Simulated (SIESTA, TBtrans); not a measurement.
# 5 layers of LiF(001) between Fe (100) leads (relaxed at zero bias, lead layers held): electron transport, part 2 of 4

Which level of theory is enough for the transmission of 5 layers of LiF(001) between Fe (100) leads (relaxed at zero bias, lead layers held)? The current runs along the third cell vector; the first and last atoms are layers of the leads.

SIESTA 5.4.2 and TBtrans 5.4.2; PBE, numerical atomic orbitals (DZP), PseudoDojo norm-conserving files converted to PSML; other levels are named step by step (the session's first sound run).

So far. Step 2 (Relaxation with the leads held): The path lists 4 of the run's 5 geometries; the energy of the last one is missing from the table. From the first geometry to the last the energy changes by -0.0961 eV. Step 3 (Bulk run of the lead): SIESTA lists orbital radii in bohr. The longest on the lead's atoms, 6.58 bohr, is 3.48 Å, so two such orbitals overlap up to 6.96 Å; the nearest atoms of layers two apart are 10.23 Å apart.

### Step 4. Self-consistent junction, 0 V, case PBE, DZP, periodic

This step: PBE, numerical atomic orbitals (DZP), PseudoDojo norm-conserving files converted to PSML; periodic run of the junction (SIESTA 5.4.2).

System of this step: 5 layers of LiF(001) between Fe (100) leads as built, then relaxed. The cell holds 27 atoms: 17 Fe, 5 F and 5 Li. Its edges and angles: a = 2.866 Å, b = 2.866 Å, c = 35.588 Å, α = 90.0°, β = 90.0°, γ = 90.0°. Regions: left electrode layer, 6 atoms (6 Fe); scattering region, 15 atoms (5 Fe, 5 F and 5 Li); right electrode layer, 6 atoms (6 Fe). The structure's axis is c.

The junction runs as a periodic cell, and its Hamiltonian is saved for the transmission.

Input file DEV.fdf:

```
SystemLabel DEV
NumberOfAtoms 27
NumberOfSpecies 3
%block ChemicalSpeciesLabel
  1 26 Fe
  2 9 F
  3 3 Li
%endblock ChemicalSpeciesLabel
LatticeConstant 1.0 Ang
%block LatticeVectors
  2.866000 0.000000 0.000000
  0.000000 2.866000 0.000000
  0.000000 0.000000 35.588000
%endblock LatticeVectors
AtomicCoordinatesFormat Ang
%block AtomicCoordinatesAndAtomicSpecies
  0.000000 0.000000 0.716500 1
  1.433000 1.433000 2.149500 1
  0.000000 0.000000 3.582500 1
  1.433000 1.433000 5.015500 1
  0.000000 0.000000 6.448500 1
  1.433000 1.433000 7.881500 1
  0.000000 -0.000000 9.334538 1
  1.433000 1.433000 10.680762 1
  1.433000 1.433000 13.020673 2
  0.000000 0.000000 12.980773 3
  0.000000 0.000000 15.038613 2
  1.433000 1.433000 15.044044 3
  1.433000 1.433000 17.077369 2
  0.000000 0.000000 17.077595 3
  0.000000 0.000000 19.116192 2
  1.433000 1.433000 19.111037 3
  1.433000 1.433000 21.133149 2
  0.000000 0.000000 21.174260 3
  1.433000 1.433000 23.472902 1
  0.000000 0.000000 24.819865 1
  1.433000 1.433000 26.281857 1
  0.000000 0.000000 27.706500 1
  1.433000 1.433000 29.139500 1
  0.000000 0.000000 30.572500 1
  1.433000 1.433000 32.005500 1
  0.000000 0.000000 33.438500 1
  1.433000 1.433000 34.871500 1
%endblock AtomicCoordinatesAndAtomicSpecies
%block DM.InitSpin
  1 2.60
  2 2.60
  3 2.60
  4 2.60
  5 2.60
  6 2.60
  7 2.60
  8 2.60
  19 2.60
  20 2.60
  21 2.60
  22 2.60
  23 2.60
  24 2.60
  25 2.60
  26 2.60
  27 2.60
%endblock DM.InitSpin
XC.Functional GGA
XC.Authors PBE
PAO.BasisSize DZP
PAO.EnergyShift 0.01 Ry
PAO.SplitNorm 0.15
Mesh.Cutoff 300 Ry
ElectronicTemperature 300 K
Spin polarized
MaxSCFIterations 200
SCF.MustConverge true
SCF.DM.Tolerance 0.0001
SCF.H.Tolerance 0.001 eV
SCF.Mixer.Method Pulay
SCF.Mixer.Weight 0.05
SCF.Mixer.History 10
WriteMullikenPop 1
PAO.Polarization.NonPerturbative true
%block kgrid.MonkhorstPack
  10 0 0 0.0
  0 10 0 0.0
  0 0 2 0.0
%endblock kgrid.MonkhorstPack
%block TS.Elecs
  Left
  Right
%endblock TS.Elecs
%block TS.Elec.Left
  HS ELEC.TSHS
  DM-init bulk
  chemical-potential Left
  semi-inf-direction -A3
  electrode-position 1
  bulk true
  Eta 0.0001 eV
  Out-of-core false
  tbt.Out-of-core false
%endblock TS.Elec.Left
%block TS.Elec.Right
  HS ELEC.TSHS
  DM-init bulk
  chemical-potential Right
  semi-inf-direction +A3
  electrode-position end -1
  bulk true
  Eta 0.0001 eV
  Out-of-core false
  tbt.Out-of-core false
%endblock TS.Elec.Right
%block TS.ChemPots
  Left
  Right
%endblock TS.ChemPots
%block TS.ChemPot.Left
  mu V/2
  contour.eq
    begin
      C-Left
      T-Left
    end
%endblock TS.ChemPot.Left
%block TS.Contour.C-Left
  part circle
  from -110.0 eV + V/2 to -10 kT + V/2
  points 40
  method g-legendre
%endblock TS.Contour.C-Left
%block TS.Contour.T-Left
  part tail
  from prev to inf
  points 10
  method g-fermi
%endblock TS.Contour.T-Left
%block TS.ChemPot.Right
  mu -V/2
  contour.eq
    begin
      C-Right
      T-Right
    end
%endblock TS.ChemPot.Right
%block TS.Contour.C-Right
  part circle
  from -110.0 eV - V/2 to -10 kT - V/2
  points 40
  method g-legendre
%endblock TS.Contour.C-Right
%block TS.Contour.T-Right
  part tail
  from prev to inf
  points 10
  method g-fermi
%endblock TS.Contour.T-Right
TS.Elecs.Neglect.Principal true
TS.Contours.Eq.Pole 2.5 eV
%block TS.Contours.nEq
  neq
%endblock TS.Contours.nEq
%block TS.Contour.nEq.neq
  part line
  from -|V|/2 - 5 kT to |V|/2 + 5 kT
  delta 0.02 eV
  method mid-rule
%endblock TS.Contour.nEq.neq
Diag.ParallelOverK true
SaveElectrostaticPotential true
DM.UseSaveDM true
SolutionMethod diagon
TS.HS.Save true
```

Launch:

```sh
OMP_NUM_THREADS=1 mpirun -n 4 siesta DEV.fdf > periodic.scf0.out
```

Output:

```text
[set-up: chosen lines alone; mixer, timer, moment and ruler lines and repeats of a warning are left out throughout]
                           *  WELCOME TO SIESTA  *
reinit: Reading from file DEV.fdf
reinit: System Label: DEV
Semicore shell(s) with  8 electrons included in the valence for Fe
Semicore shell(s) with  2 electrons included in the valence for Li
# WARNING: This information might be incomplete!
siesta: System type = bulk
initatomlists: Number of atoms, orbitals, and projectors:     27   418   411
redata: Spin configuration                          = collinear
redata: Mesh Cutoff                                 =   300.0000 Ry
redata: Max. number of SCF Iter                     =      200
Total number of electrons:   322.000000
siesta: k-grid: Number of k-points = 116
Attempting to read DM from file... Failed...
InitMesh: MESH = 30 x 30 x 384 = 345600
InitMesh: Mesh cutoff (required, used) =   300.000   302.825 Ry
[...]
iscf     Eharris(eV)        E_KS(eV)     FreeEng(eV)     dDmax    Ef(eV) dHmax(eV)
   scf:    1   -61806.836619   -62161.360515   -62161.412794  0.525147 -2.313784 91.105490
   scf:    2   -40424.292549   -55292.781568   -55292.840087  0.877555 -3.800222775.170212
   scf:    3   -47719.286103   -59963.294829   -59963.337394  0.858765 -2.998315506.426748
   scf:    4   -62239.421087   -61912.817114   -61912.867502  0.553382 -3.461553151.078753
   scf:    5   -61152.636484   -61865.160135   -61865.198349  0.463057 -3.847931211.160695
   scf:    6   -62289.566491   -62284.882295   -62284.922587  0.363950 -3.990086 15.435138
   scf:    7   -62282.193525   -62288.069613   -62288.110693  0.090145 -4.177515 17.574911
   scf:    8   -62300.378533   -62297.856550   -62297.897879  0.065003 -4.411896  8.635391
   scf:    9   -62312.348913   -62307.895215   -62307.941699  0.090509 -5.150679  8.097447
   scf:   10   -62307.814075   -62308.942575   -62308.981735  0.060258 -5.219716  8.540952
   scf:   11   -62311.357737   -62310.621926   -62310.658108  0.028984 -5.385672  7.107153
   scf:   12   -62305.986714   -62308.725529   -62308.760283  0.026974 -5.296022 13.409185
   scf:   13   -62311.300145   -62310.239847   -62310.273930  0.018267 -5.294938  9.858526
   scf:   14   -62311.621189   -62311.111455   -62311.148124  0.012974 -5.274211  5.467897
   scf:   15   -62311.236428   -62311.429012   -62311.468412  0.020470 -5.228280  1.396199
   scf:   16   -62311.420768   -62311.456411   -62311.494515  0.006365 -5.254809  1.025032
   scf:   17   -62311.489136   -62311.474765   -62311.513058  0.001915 -5.248919  0.572222
   scf:   18   -62311.566853   -62311.520812   -62311.558883  0.007365 -5.243610  0.406171
   scf:   19   -62311.593992   -62311.559997   -62311.597206  0.011411 -5.238469  0.889755
   scf:   20   -62311.573473   -62311.567071   -62311.604060  0.002122 -5.238079  0.802815
   scf:   21   -62311.581940   -62311.574972   -62311.611865  0.001273 -5.237032  0.506246
   scf:   22   -62311.604527   -62311.589846   -62311.626019  0.005859 -5.232081  0.198458
   scf:   23   -62311.601803   -62311.596064   -62311.631549  0.004909 -5.232298  0.150258
   scf:   24   -62311.597493   -62311.596811   -62311.632133  0.000615 -5.233842  0.091211
   scf:   25   -62311.597359   -62311.597128   -62311.632356  0.000360 -5.234678  0.049481
   scf:   26   -62311.597731   -62311.597429   -62311.632571  0.000391 -5.234743  0.048024
   scf:   27   -62311.598272   -62311.597861   -62311.632887  0.000725 -5.234068  0.062336
   scf:   28   -62311.598351   -62311.598113   -62311.633042  0.000475 -5.234098  0.042969
   scf:   29   -62311.598556   -62311.598351   -62311.633198  0.000595 -5.233807  0.055096
   scf:   30   -62311.598944   -62311.598642   -62311.633344  0.000670 -5.232842  0.031559
   scf:   31   -62311.598728   -62311.598688   -62311.633364  0.000090 -5.232602  0.037862
   scf:   32   -62311.598716   -62311.598703   -62311.633373  0.000033 -5.232560  0.030726
   scf:   33   -62311.598679   -62311.598699   -62311.633375  0.000170 -5.232377  0.024209
   scf:   34   -62311.598881   -62311.598793   -62311.633407  0.000330 -5.232241  0.019166
   scf:   35   -62311.599148   -62311.598966   -62311.633488  0.000547 -5.231867  0.008805
   scf:   36   -62311.599035   -62311.599000   -62311.633514  0.000197 -5.231827  0.008911
   scf:   37   -62311.599003   -62311.599000   -62311.633535  0.000236 -5.231915  0.005458
   scf:   38   -62311.598992   -62311.598996   -62311.633540  0.000111 -5.231914  0.003874
   scf:   39   -62311.599012   -62311.599004   -62311.633543  0.000037 -5.231899  0.004498
   scf:   40   -62311.599004   -62311.599004   -62311.633544  0.000039 -5.231939  0.004398
   scf:   41   -62311.599039   -62311.599022   -62311.633549  0.000062 -5.231957  0.003471
   scf:   42   -62311.599101   -62311.599061   -62311.633559  0.000138 -5.231927  0.003965
   scf:   43   -62311.599047   -62311.599054   -62311.633559  0.000063 -5.231994  0.002747
   scf:   44   -62311.599140   -62311.599096   -62311.633566  0.000131 -5.231888  0.005388
   scf:   45   -62311.599105   -62311.599100   -62311.633568  0.000046 -5.231894  0.003351
   scf:   46   -62311.599124   -62311.599112   -62311.633569  0.000040 -5.231841  0.002657
   scf:   47   -62311.599128   -62311.599120   -62311.633571  0.000065 -5.231802  0.001599
   scf:   48   -62311.599143   -62311.599131   -62311.633573  0.000083 -5.231763  0.001382
   scf:   49   -62311.599151   -62311.599141   -62311.633573  0.000073 -5.231733  0.001065
   scf:   50   -62311.599141   -62311.599141   -62311.633574  0.000045 -5.231732  0.000692
SCF Convergence by DM+H criterion
max |DM_out - DM_in|         :     0.0000453067
max |H_out - H_in|      (eV) :     0.0006920482
SCF cycle converged after 50 iterations
[...]
siesta: E_KS(eV) =           -62311.5991
[...]
Max    0.156012    constrained
[...]
siesta: Final energy (eV):
siesta:  Band Struct. =  -11222.862761
siesta:       Kinetic =   29605.312921
siesta:       Hartree =   98653.883775
siesta:         Edftu =       0.000000
siesta:       Eso     =       0.000000
siesta:    Ext. field =       0.000000
siesta:         Exch. =   -8721.875630
siesta:         Corr. =    -498.596921
siesta:     Bulk bias =       0.000000
siesta:   Exch.-corr. =   -9220.472551
siesta:  Ion-electron = -228724.437634
siesta:       Ion-ion =   47374.114348
siesta:       Ekinion =       0.000000
siesta: D3 dispersion =       0.000000
siesta:         Total =  -62311.599141
siesta:         Fermi =      -5.231732
siesta: Atomic forces (eV/Ang):
siesta:      1   -0.000000   -0.000000    0.013615
siesta:      2    0.000000    0.000000   -0.011357
siesta:      3   -0.000000   -0.000000   -0.012739
siesta:      4    0.000000    0.000000   -0.019005
siesta:      5   -0.000000   -0.000000   -0.073143
siesta:      6    0.000000    0.000000   -0.109488
siesta:      7   -0.000000   -0.000000    0.028681
siesta:      8    0.000000    0.000000   -0.154999
siesta:      9    0.000000    0.000000   -0.022906
siesta:     10    0.000000    0.000000   -0.021300
siesta:     11   -0.000000   -0.000000    0.007469
siesta:     12    0.000000    0.000000    0.035157
siesta:     13    0.000000   -0.000000    0.003025
siesta:     14    0.000000   -0.000000    0.000163
siesta:     15   -0.000000   -0.000000   -0.004097
siesta:     16    0.000000   -0.000000   -0.035285
siesta:     17    0.000000    0.000000    0.043282
siesta:     18    0.000000    0.000000    0.019205
siesta:     19    0.000000    0.000000    0.116908
siesta:     20   -0.000000   -0.000000    0.014155
siesta:     21    0.000000    0.000000    0.082661
siesta:     22   -0.000000    0.000000    0.156012
siesta:     23    0.000000    0.000000   -0.000710
siesta:     24    0.000000    0.000000    0.053585
siesta:     25    0.000000    0.000000   -0.057899
siesta:     26    0.000000    0.000000    0.056559
siesta:     27   -0.000000   -0.000000   -0.040446
siesta: ----------------------------------------
siesta:    Tot    0.000000    0.000000    0.067105
[...]
WARNING: BASIS_ENTHALPY and BASIS_HARRIS_ENTHALPY files are deprecated. They will be removed in future releases.
[...]
Mulliken Atomic Populations:
Atom #   charge [q] valence [e]      Sz [e]  Species
     1    -0.000779   16.000779    2.319541  Fe
     2    -0.000266   16.000266    2.323005  Fe
     3    -0.001430   16.001430    2.334529  Fe
     4     0.000081   15.999919    2.369288  Fe
     5    -0.002661   16.002661    2.398663  Fe
     6     0.025807   15.974193    2.525383  Fe
     7    -0.202562   16.202562    2.408407  Fe
     8     0.338215   15.661785    3.103561  Fe
     9    -0.334427    7.334427    0.022569  F
    10     0.158862    2.841138   -0.042525  Li
    11    -0.388703    7.388703    0.000385  F
    12     0.416047    2.583953    0.005346  Li
    13    -0.391295    7.391295    0.000004  F
    14     0.374106    2.625894    0.002132  Li
    15    -0.388742    7.388742    0.000386  F
    16     0.416066    2.583934    0.005419  Li
    17    -0.334565    7.334565    0.022624  F
    18     0.158483    2.841517   -0.042355  Li
    19     0.337798   15.662202    3.102869  Fe
    20    -0.200841   16.200841    2.412621  Fe
    21     0.027422   15.972578    2.524570  Fe
    22    -0.006629   16.006629    2.388938  Fe
    23     0.002174   15.997826    2.368834  Fe
    24    -0.002614   16.002614    2.333974  Fe
    25     0.000644   15.999356    2.323391  Fe
    26    -0.001161   16.001161    2.320061  Fe
    27     0.000971   15.999029    2.315258  Fe
-------------------------------------------
 Total     0.000000               41.846879
[...]
Job completed
Job completed
```

Run time: 15 min. Hardware: 4 MPI ranks of Arm Neoverse V1, shared host; peak memory 1.2 GiB.

This step gave:

```yaml
free_energy: -62311.6336 eV
fermi_energy: -5.232 eV
orbitals: 418
```

Mulliken moment by element, in μB:

```csv
element,atoms,mean,spread (r.m.s.),least,largest
Fe,17,2.46,0.24,2.31,3.10
F,5,0.01,0.01,0.00,0.02
Li,5,-0.01,0.02,-0.04,0.01
```

The atoms farthest from the mean of their element:

```csv
atom,"x, y, z (Å)",Mulliken moment (μB)
Fe8,"1.43, 1.43, 10.68",3.10
Fe19,"1.43, 1.43, 23.47",3.10
Fe27,"1.43, 1.43, 34.87",2.31
Fe1,"0.00, 0.00, 0.72",2.32
Fe26,"0.00, 0.00, 33.44",2.32
Fe25,"1.43, 1.43, 32.01",2.32
Fe2,"1.43, 1.43, 2.15",2.32
Fe24,"0.00, 0.00, 30.57",2.33
```

This run is periodic; the leads' self-energies come in only at the next step.

(Continued in part 3 of 4.)

[Logs are printed without paths, hosts, clocks, repeated set-up lines and the standing remarks that a program may print on its own settings, such as how far it seeks lower states.]

[Hosts, paths, dates, database ids (printed as entryN), source tags and the programs' standing remarks are cut or masked in the printed files.]

[The hand estimate by Mott's formula is printed only where it lies within 25 % of the full integral.]
